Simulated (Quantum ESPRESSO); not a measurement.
# Carriers in GaP, part 4 of 6

How do electrons and holes move in GaP? Find the band edges, their curvature and the transport coefficients against doping.

Quantum ESPRESSO 7.5; DFT PBEsol, scalar-relativistic, plane waves, GBRV ultrasoft pseudopotentials.

So far, gap on the ground-state mesh (eV): step 2 (a first look on a coarse mesh) 1.51; step 3 (relaxing the structure) 1.49. The relaxed cell has a = 5.430 Å (conventional setting).

## 5. Band mesh and path

A mesh of 18×18×18 points at fixed density shows where the extrema lie and feeds the interpolation.

Input file nscf.in:

```
&control
  verbosity = 'high'
   calculation = 'nscf'
   prefix = 'x'
   outdir = './tmp'
   pseudo_dir = './pseudo'
/
&system
  nbnd = 20
   ibrav = 0
   nat = 2
   ntyp = 2
   ecutwfc = 45.0
   ecutrho = 270.0
   occupations = 'fixed'
/
&electrons
  diago_full_acc = .true.
  diago_thr_init = 1.0d-9
   conv_thr = 1.0d-12
   mixing_beta = 0.7
   electron_maxstep = 100
/
ATOMIC_SPECIES
 P      30.9738  P.upf
 Ga     69.7230  Ga.upf
CELL_PARAMETERS angstrom
     0.000000000    2.714873464    2.714873464
     2.714873464    0.000000000    2.714873464
     2.714873464    2.714873464    0.000000000
ATOMIC_POSITIONS crystal
 P      0.000000000   0.000000000   0.000000000
 Ga     0.250000000   0.250000000   0.250000000
K_POINTS automatic
 18 18 18 0 0 0
```

Started as:

```bash
$ OMP_NUM_THREADS=1 mpirun -n 4 pw.x -nk 4 -in nscf.in > nscf.out
```

What it wrote:

```text
[banner, memory and clock lines left out]
Program PWSCF v.7.5

     Atomic positions and unit cell read from directory:
     ./tmp/x.save/

     Message from routine setup:
     using ibrav=0 with symmetry is DISCOURAGED, use correct ibrav instead

     G-vector sticks info

     bravais-lattice index     =            0
     lattice parameter (alat)  =       7.2554  a.u.
     unit-cell volume          =     270.0694 (a.u.)^3
     number of atoms/cell      =            2
     number of atomic types    =            2
     number of electrons       =        24.00
     number of Kohn-Sham states=           20
     kinetic-energy cutoff     =      45.0000  Ry
     charge density cutoff     =     270.0000  Ry
     Exchange-correlation= SLA  PW   PSX  PSC
                           (   1   4  10   8   0   0   0)

     celldm(1)=   7.255435  celldm(2)=   0.000000  celldm(3)=   0.000000
     celldm(4)=   0.000000  celldm(5)=   0.000000  celldm(6)=   0.000000

     crystal axes: (cart. coord. in units of alat)
               a(1) = (   0.000000   0.707107   0.707107 )
               a(2) = (   0.707107   0.000000   0.707107 )
               a(3) = (   0.707107   0.707107   0.000000 )

     reciprocal axes: (cart. coord. in units 2 pi/alat)
               b(1) = ( -0.707107  0.707107  0.707107 )
               b(2) = (  0.707107 -0.707107  0.707107 )
               b(3) = (  0.707107  0.707107 -0.707107 )

     PseudoPot. # 1 for P  read from file:
     ./pseudo/P.upf
     Pseudo is Ultrasoft + core correction, Zval =  5.0
     Using radial grid of  903 points,  6 beta functions with:
                l(1) =   0
                l(2) =   0
                l(3) =   1
                l(4) =   1
                l(5) =   2
                l(6) =   2
     Q(r) pseudized with  8 coefficients,  rinner =    1.300   1.300   1.300
                                                       1.300   1.300

     PseudoPot. # 2 for Ga read from file:
     ./pseudo/Ga.upf
     Pseudo is Ultrasoft + core correction, Zval = 19.0
     Using radial grid of  871 points,  6 beta functions with:
                l(1) =   0
                l(2) =   0
                l(3) =   1
                l(4) =   1
                l(5) =   2
                l(6) =   2
     Q(r) pseudized with  8 coefficients,  rinner =    1.250   1.250   1.250
                                                       1.250   1.250

     atomic species   valence    mass     pseudopotential
     P                 5.00    30.97380     P ( 1.00)
     Ga               19.00    69.72300     Ga( 1.00)

     24 Sym. Ops. (no inversion) found

   Cartesian axes

     site n.     atom                  positions (alat units)
         1        P      tau(   1) = (   0.0000000   0.0000000   0.0000000  )
         2        Ga     tau(   2) = (   0.3535534   0.3535534   0.3535534  )

   Crystallographic axes

     site n.     atom                  positions (cryst. coord.)
         1        P      tau(   1) = (  0.0000000  0.0000000  0.0000000  )
         2        Ga     tau(   2) = (  0.2500000  0.2500000  0.2500000  )

     number of k points=   195
                       cart. coord. in units 2pi/alat
        k(    1) = (   0.0000000   0.0000000   0.0000000), wk =   0.0003429
        k(    2) = (   0.0392837   0.0392837  -0.0392837), wk =   0.0027435
        k(    3) = (   0.0785674   0.0785674  -0.0785674), wk =   0.0027435
        k(    4) = (   0.1178511   0.1178511  -0.1178511), wk =   0.0027435
        k(    5) = (   0.1571348   0.1571348  -0.1571348), wk =   0.0027435
        k(    6) = (   0.1964186   0.1964186  -0.1964186), wk =   0.0027435
        [...]

                       cryst. coord.
        k(    1) = (   0.0000000   0.0000000   0.0000000), wk =   0.0003429
        k(    2) = (  -0.0000000  -0.0000000   0.0555556), wk =   0.0027435
        k(    3) = (  -0.0000000  -0.0000000   0.1111111), wk =   0.0027435
        k(    4) = (   0.0000000   0.0000000   0.1666667), wk =   0.0027435
        k(    5) = (  -0.0000000  -0.0000000   0.2222222), wk =   0.0027435
        k(    6) = (  -0.0000000  -0.0000000   0.2777778), wk =   0.0027435
        [...]

     Dense  grid:    20179 G-vectors     FFT dimensions: (  40,  40,  40)

     Smooth grid:    11017 G-vectors     FFT dimensions: (  32,  32,  32)

     Dynamical RAM for                 wfc:       0.42 MB

     Dynamical RAM for     wfc (w. buffer):       0.42 MB

     Dynamical RAM for           str. fact:       0.62 MB

     Dynamical RAM for           local pot:       0.00 MB

     Dynamical RAM for          nlocal pot:       0.76 MB

     Dynamical RAM for                qrad:       2.64 MB

     Dynamical RAM for          rho,v,vnew:       2.39 MB

     Dynamical RAM for           G-vectors:       1.24 MB

     Dynamical RAM for          h,s,v(r/c):       0.07 MB

     Dynamical RAM for          <psi|beta>:       0.01 MB

     Dynamical RAM for                 psi:       0.84 MB

     Dynamical RAM for                hpsi:       0.84 MB

     Dynamical RAM for                spsi:       0.84 MB

     Dynamical RAM for      wfcinit/wfcrot:       0.85 MB

     Dynamical RAM for           addusdens:      14.62 MB

     The potential is recalculated from file :
     ./tmp/x.save/charge-density

     Starting wfcs are   16 randomized atomic wfcs +    4 random wfcs

     Band Structure Calculation
     Davidson diagonalization with overlap

     Computing kpt #:     1  of    49 on this pool

     Computing kpt #:     2  of    49 on this pool

     Computing kpt #:     3  of    49 on this pool

     Computing kpt #:     4  of    49 on this pool

     Computing kpt #:     5  of    49 on this pool

     Computing kpt #:     6  of    49 on this pool

     Computing kpt #:     7  of    49 on this pool

     Computing kpt #:     8  of    49 on this pool

     Computing kpt #:     9  of    49 on this pool

     Computing kpt #:    10  of    49 on this pool

     Computing kpt #:    11  of    49 on this pool

     Computing kpt #:    12  of    49 on this pool

     Computing kpt #:    13  of    49 on this pool

     Computing kpt #:    14  of    49 on this pool

     Computing kpt #:    15  of    49 on this pool

     Computing kpt #:    16  of    49 on this pool

[...]
Computing kpt #:    42  of    49 on this pool

     Computing kpt #:    43  of    49 on this pool

     Computing kpt #:    44  of    49 on this pool

     Computing kpt #:    45  of    49 on this pool

     Computing kpt #:    46  of    49 on this pool

     Computing kpt #:    47  of    49 on this pool

     Computing kpt #:    48  of    49 on this pool

     Computing kpt #:    49  of    49 on this pool

     ethr =  1.00E-09,  avg # of iterations = 40.6

     End of band structure calculation

          k = 0.0000 0.0000 0.0000 (  1411 PWs)   bands (ev):

   -86.0833 -86.0833 -86.0833  -6.7303  -6.7303  -6.7303  -6.6251  -6.6251
    -4.8225   7.7888   7.7888   7.7888   9.6233  11.6085  11.6085  11.6085
    16.4124  17.4979  17.4979  20.1083

          k = 0.0393 0.0393-0.0393 (  1387 PWs)   bands (ev):

   -86.0830 -86.0830 -86.0830  -6.7336  -6.7293  -6.7293  -6.6251  -6.6251
    -4.7811   7.3136   7.7361   7.7361   9.9234  11.6784  11.6891  11.6891
    16.6279  17.3077  17.3077  19.8966

          k = 0.0786 0.0786-0.0786 (  1384 PWs)   bands (ev):

   -86.0830 -86.0830 -86.0828  -6.7425  -6.7263  -6.7263  -6.6251  -6.6251
    -4.6581   6.3869   7.5958   7.5958  10.2124  11.9011  11.9011  12.0483
    16.9415  16.9415  17.1791  19.5020

          k = 0.1179 0.1179-0.1179 (  1381 PWs)   bands (ev):

   -86.0830 -86.0830 -86.0826  -6.7556  -6.7220  -6.7220  -6.6250  -6.6250
    -4.4575   5.3644   7.4063   7.4063  10.1750  12.1686  12.1686  12.7734
    16.6548  16.6548  17.6895  19.4329

     [... levels at further points cut ...]
          k =-0.7071 0.3143-0.0000 (  1378 PWs)   bands (ev):

   -86.0828 -86.0828 -86.0827  -6.8357  -6.6888  -6.6672  -6.6424  -6.6153
    -1.6664   1.1360   4.1340   4.2788  12.1466  12.3913  14.1033  14.1069
    19.3859  19.6215  21.4784  21.5834

     highest occupied, lowest unoccupied level (ev):     7.7888    9.2395

     XML data file, pseudopotentials, collected wavefunctions
```

Run time: 13 s. Hardware: 4 MPI ranks of Intel Xeon Platinum 8559C (Emerald Rapids), shared host; peak memory 0.08 GiB.

This step gave:

```yaml
gap_on_the_band_mesh: 1.451 eV
```

## 6. Bands along a path

Eigenvalues along a path through the zone show the dispersion between the points of the mesh.

A path through the symmetry points, for the eye.

bands.in, as its differences from nscf.in of step 5:

```diff
@@ -2,3 +2,3 @@
   verbosity = 'high'
-   calculation = 'nscf'
+   calculation = 'bands'
    prefix = 'x'
@@ -33,3 +33,12 @@
  Ga     0.250000000   0.250000000   0.250000000
-K_POINTS automatic
- 18 18 18 0 0 0
+K_POINTS crystal
+ 50
+   0.000000000  0.000000000  0.000000000 1
+  -0.062500000 -0.062500000  0.000000000 1
+  -0.125000000 -0.125000000  0.000000000 1
+  -0.187500000 -0.187500000  0.000000000 1
+  -0.250000000 -0.250000000  0.000000000 1
+  -0.312500000 -0.312500000  0.000000000 1
+  -0.375000000 -0.375000000  0.000000000 1
+  -0.437500000 -0.437500000  0.000000000 1
+      [... 42 more points cut here ...]
```

Started as:

```bash
$ OMP_NUM_THREADS=1 mpirun -n 4 pw.x -nk 4 -in bands.in > bands.out
```

What it wrote:

```text
[banner, memory and clock lines left out]
Program PWSCF v.7.5

     Atomic positions and unit cell read from directory:
     ./tmp/x.save/

     Message from routine setup:
     using ibrav=0 with symmetry is DISCOURAGED, use correct ibrav instead

     G-vector sticks info

     bravais-lattice index     =            0
     lattice parameter (alat)  =       7.2554  a.u.
     unit-cell volume          =     270.0694 (a.u.)^3
     number of atoms/cell      =            2
     number of atomic types    =            2
     number of electrons       =        24.00
     number of Kohn-Sham states=           20
     kinetic-energy cutoff     =      45.0000  Ry
     charge density cutoff     =     270.0000  Ry
     Exchange-correlation= SLA  PW   PSX  PSC
                           (   1   4  10   8   0   0   0)

     celldm(1)=   7.255435  celldm(2)=   0.000000  celldm(3)=   0.000000
     celldm(4)=   0.000000  celldm(5)=   0.000000  celldm(6)=   0.000000

     crystal axes: (cart. coord. in units of alat)
               a(1) = (   0.000000   0.707107   0.707107 )
               a(2) = (   0.707107   0.000000   0.707107 )
               a(3) = (   0.707107   0.707107   0.000000 )

     reciprocal axes: (cart. coord. in units 2 pi/alat)
               b(1) = ( -0.707107  0.707107  0.707107 )
               b(2) = (  0.707107 -0.707107  0.707107 )
               b(3) = (  0.707107  0.707107 -0.707107 )

     PseudoPot. # 1 for P  read from file:
     ./pseudo/P.upf
     Pseudo is Ultrasoft + core correction, Zval =  5.0
     Using radial grid of  903 points,  6 beta functions with:
                l(1) =   0
                l(2) =   0
                l(3) =   1
                l(4) =   1
                l(5) =   2
                l(6) =   2
     Q(r) pseudized with  8 coefficients,  rinner =    1.300   1.300   1.300
                                                       1.300   1.300

     PseudoPot. # 2 for Ga read from file:
     ./pseudo/Ga.upf
     Pseudo is Ultrasoft + core correction, Zval = 19.0
     Using radial grid of  871 points,  6 beta functions with:
                l(1) =   0
                l(2) =   0
                l(3) =   1
                l(4) =   1
                l(5) =   2
                l(6) =   2
     Q(r) pseudized with  8 coefficients,  rinner =    1.250   1.250   1.250
                                                       1.250   1.250

     atomic species   valence    mass     pseudopotential
     P                 5.00    30.97380     P ( 1.00)
     Ga               19.00    69.72300     Ga( 1.00)

     24 Sym. Ops. (no inversion) found

   Cartesian axes

     site n.     atom                  positions (alat units)
         1        P      tau(   1) = (   0.0000000   0.0000000   0.0000000  )
         2        Ga     tau(   2) = (   0.3535534   0.3535534   0.3535534  )

   Crystallographic axes

     site n.     atom                  positions (cryst. coord.)
         1        P      tau(   1) = (  0.0000000  0.0000000  0.0000000  )
         2        Ga     tau(   2) = (  0.2500000  0.2500000  0.2500000  )

     number of k points=    50
                       cart. coord. in units 2pi/alat
        k(    1) = (   0.0000000   0.0000000   0.0000000), wk =   0.0400000
        k(    2) = (   0.0000000   0.0000000  -0.0883883), wk =   0.0400000
        k(    3) = (   0.0000000   0.0000000  -0.1767767), wk =   0.0400000
        k(    4) = (   0.0000000   0.0000000  -0.2651650), wk =   0.0400000
        k(    5) = (   0.0000000   0.0000000  -0.3535534), wk =   0.0400000
        k(    6) = (  -0.0000000  -0.0000000  -0.4419417), wk =   0.0400000
        [...]

                       cryst. coord.
        k(    1) = (   0.0000000   0.0000000   0.0000000), wk =   0.0400000
        k(    2) = (  -0.0625000  -0.0625000   0.0000000), wk =   0.0400000
        k(    3) = (  -0.1250000  -0.1250000   0.0000000), wk =   0.0400000
        k(    4) = (  -0.1875000  -0.1875000   0.0000000), wk =   0.0400000
        k(    5) = (  -0.2500000  -0.2500000   0.0000000), wk =   0.0400000
        k(    6) = (  -0.3125000  -0.3125000  -0.0000000), wk =   0.0400000
        [...]

     Dense  grid:    20179 G-vectors     FFT dimensions: (  40,  40,  40)

     Smooth grid:    11017 G-vectors     FFT dimensions: (  32,  32,  32)

     Dynamical RAM for                 wfc:       0.42 MB

     Dynamical RAM for     wfc (w. buffer):       0.42 MB

     Dynamical RAM for           str. fact:       0.62 MB

     Dynamical RAM for           local pot:       0.00 MB

     Dynamical RAM for          nlocal pot:       0.76 MB

     Dynamical RAM for                qrad:       2.64 MB

     Dynamical RAM for          rho,v,vnew:       2.39 MB

     Dynamical RAM for           G-vectors:       1.24 MB

     Dynamical RAM for          h,s,v(r/c):       0.07 MB

     Dynamical RAM for          <psi|beta>:       0.01 MB

     Dynamical RAM for                 psi:       0.84 MB

     Dynamical RAM for                hpsi:       0.84 MB

     Dynamical RAM for                spsi:       0.84 MB

     Dynamical RAM for      wfcinit/wfcrot:       0.85 MB

     Dynamical RAM for           addusdens:      14.62 MB

     The potential is recalculated from file :
     ./tmp/x.save/charge-density

     Starting wfcs are   16 randomized atomic wfcs +    4 random wfcs

     Band Structure Calculation
     Davidson diagonalization with overlap

     Computing kpt #:     1  of    13 on this pool

     Computing kpt #:     2  of    13 on this pool

     Computing kpt #:     3  of    13 on this pool

     Computing kpt #:     4  of    13 on this pool

     Computing kpt #:     5  of    13 on this pool

     Computing kpt #:     6  of    13 on this pool

     Computing kpt #:     7  of    13 on this pool

     Computing kpt #:     8  of    13 on this pool

     Computing kpt #:     9  of    13 on this pool

     Computing kpt #:    10  of    13 on this pool

     Computing kpt #:    11  of    13 on this pool

     Computing kpt #:    12  of    13 on this pool

     Computing kpt #:    13  of    13 on this pool

     ethr =  1.00E-09,  avg # of iterations = 36.9

     End of band structure calculation

          k = 0.0000 0.0000 0.0000 (  1411 PWs)   bands (ev):

   -86.0833 -86.0833 -86.0833  -6.7303  -6.7303  -6.7303  -6.6251  -6.6251
    -4.8225   7.7888   7.7888   7.7888   9.6233  11.6085  11.6085  11.6085
    16.4124  17.4979  17.4979  20.1083

          k = 0.0000 0.0000-0.0884 (  1387 PWs)   bands (ev):

   -86.0830 -86.0830 -86.0830  -6.7371  -6.7278  -6.7278  -6.6261  -6.6242
    -4.7527   7.2300   7.5881   7.5881  10.1520  11.4143  11.8836  11.8836
    16.7461  16.8861  17.5592  20.2496

          k = 0.0000 0.0000-0.1768 (  1387 PWs)   bands (ev):

   -86.0830 -86.0830 -86.0829  -6.7548  -6.7206  -6.7206  -6.6295  -6.6217
    -4.5463   6.2283   7.1186   7.1186  10.7417  11.2284  12.5750  12.5750
    15.7826  17.7131  17.7415  20.6728

          k = 0.0000 0.0000-0.2652 (  1375 PWs)   bands (ev):

   -86.0829 -86.0829 -86.0826  -6.7783  -6.7097  -6.7097  -6.6353  -6.6180
    -4.2116   5.1574   6.5731   6.5731  10.3180  11.6630  13.4880  13.4880
    15.1708  18.0404  18.9787  21.3720

     [... levels at further points cut ...]
          k = 0.0000 0.0000-0.7071 (  1362 PWs)   bands (ev):

   -86.0826 -86.0826 -86.0825  -6.8552  -6.6640  -6.6611  -6.6611  -6.6021
    -1.7635   0.9287   5.0387   5.0387   9.2826   9.4932  18.4047  18.4047
    18.9567  20.1003  20.6640  20.6640

     XML data file, pseudopotentials, collected wavefunctions
```

Elapsed: 4.6 s, on 4 MPI ranks; peak memory 0.09 GiB; 17 s of CPU time.

Electronic bands along the path, in eV, zero at the Fermi or highest occupied level of the dense run; v1 is the highest filled band, c1 the lowest empty one:

| point | v3 | v2 | v1 | c1 | c2 | c3 | c4 |
| --- | --- | --- | --- | --- | --- | --- | --- |
| Γ | 0.00 | 0.00 | 0.00 | 1.83 | 3.82 | 3.82 | 3.82 |
| halfway | -3.71 | -1.73 | -1.73 | 2.07 | 3.65 | 6.73 | 6.73 |
| X | -6.86 | -2.75 | -2.75 | 1.49 | 1.70 | 10.62 | 10.62 |
| halfway | -6.80 | -3.33 | -2.64 | 1.71 | 2.65 | 9.51 | 9.68 |
| U | -6.64 | -4.05 | -2.31 | 2.06 | 4.74 | 8.21 | 8.22 |
| jump to K | -6.64 | -4.05 | -2.31 | 2.06 | 4.74 | 8.21 | 8.22 |
| halfway | -4.29 | -2.52 | -0.68 | 3.27 | 4.91 | 4.95 | 5.79 |
| Γ | 0.00 | 0.00 | 0.00 | 1.83 | 3.82 | 3.82 | 3.82 |
| halfway | -3.94 | -0.68 | -0.68 | 2.11 | 4.69 | 4.69 | 6.31 |
| L | -6.76 | -1.15 | -1.15 | 1.62 | 4.64 | 4.64 | 8.11 |
| halfway | -6.53 | -3.28 | -1.99 | 3.42 | 4.18 | 6.43 | 7.84 |
| W | -6.64 | -3.68 | -3.53 | 4.60 | 4.87 | 6.02 | 6.05 |
| halfway | -6.76 | -3.25 | -3.18 | 2.64 | 2.86 | 8.46 | 8.56 |
| X | -6.86 | -2.75 | -2.75 | 1.49 | 1.70 | 10.62 | 10.62 |

The electronic bands as a text plot (rows in eV, shown from -6.9 to 3.8 only):

```
    3.6 |++++ ++                      ++              ++    +
    3.2 |  ++   ++      +     +++++                  +
    2.7 |    +         +    ++     ++                        +
    2.3 | +   ++  +       ++         +  +++++       +         +
    1.8 |+      ++ +++++++            ++     +++++++           ++
    1.4 |         +++++                                         +
    0.9 |
    0.5 |
    0.0 |*                         ******
   -0.4 | *                      **  *  ****
   -0.9 |  **                   *  ***      ****
   -1.3 |    *                **                *****
   -1.7 |  ** **           ***   **      **          *
   -2.2 |       **        *        **               * **
   -2.6 |    *    ********      *          *         *  *       *
   -3.1 |             *       ** **                   *  *   ***
   -3.5 |     **       **                              *  ***
   -4.0 |                *****              *           **
   -4.4 |                       *
   -4.9 |       **                           **
   -5.3 |                     **
   -5.7 |         *         **                 *
   -6.2 |                  *
   -6.6 |          ********                     *****************
         Γ           X  U|K            Γ         L        W     X
```

The path shows an indirect gap of 1.45 eV (valence top at Γ, conduction bottom between Γ and X). The least direct gap is 1.83 eV.

(Continued in part 5 of 6.)

[Launcher and loader lines and one remark on files are left out of these logs.]

[Logs are printed without paths, hosts, clocks, repeated set-up lines and the standing remarks that a program may print on its own settings, such as how far it seeks lower states.]

[Hosts, paths, dates, database ids (printed as entryN), source tags and the programs' standing remarks are cut or masked in the printed files.]
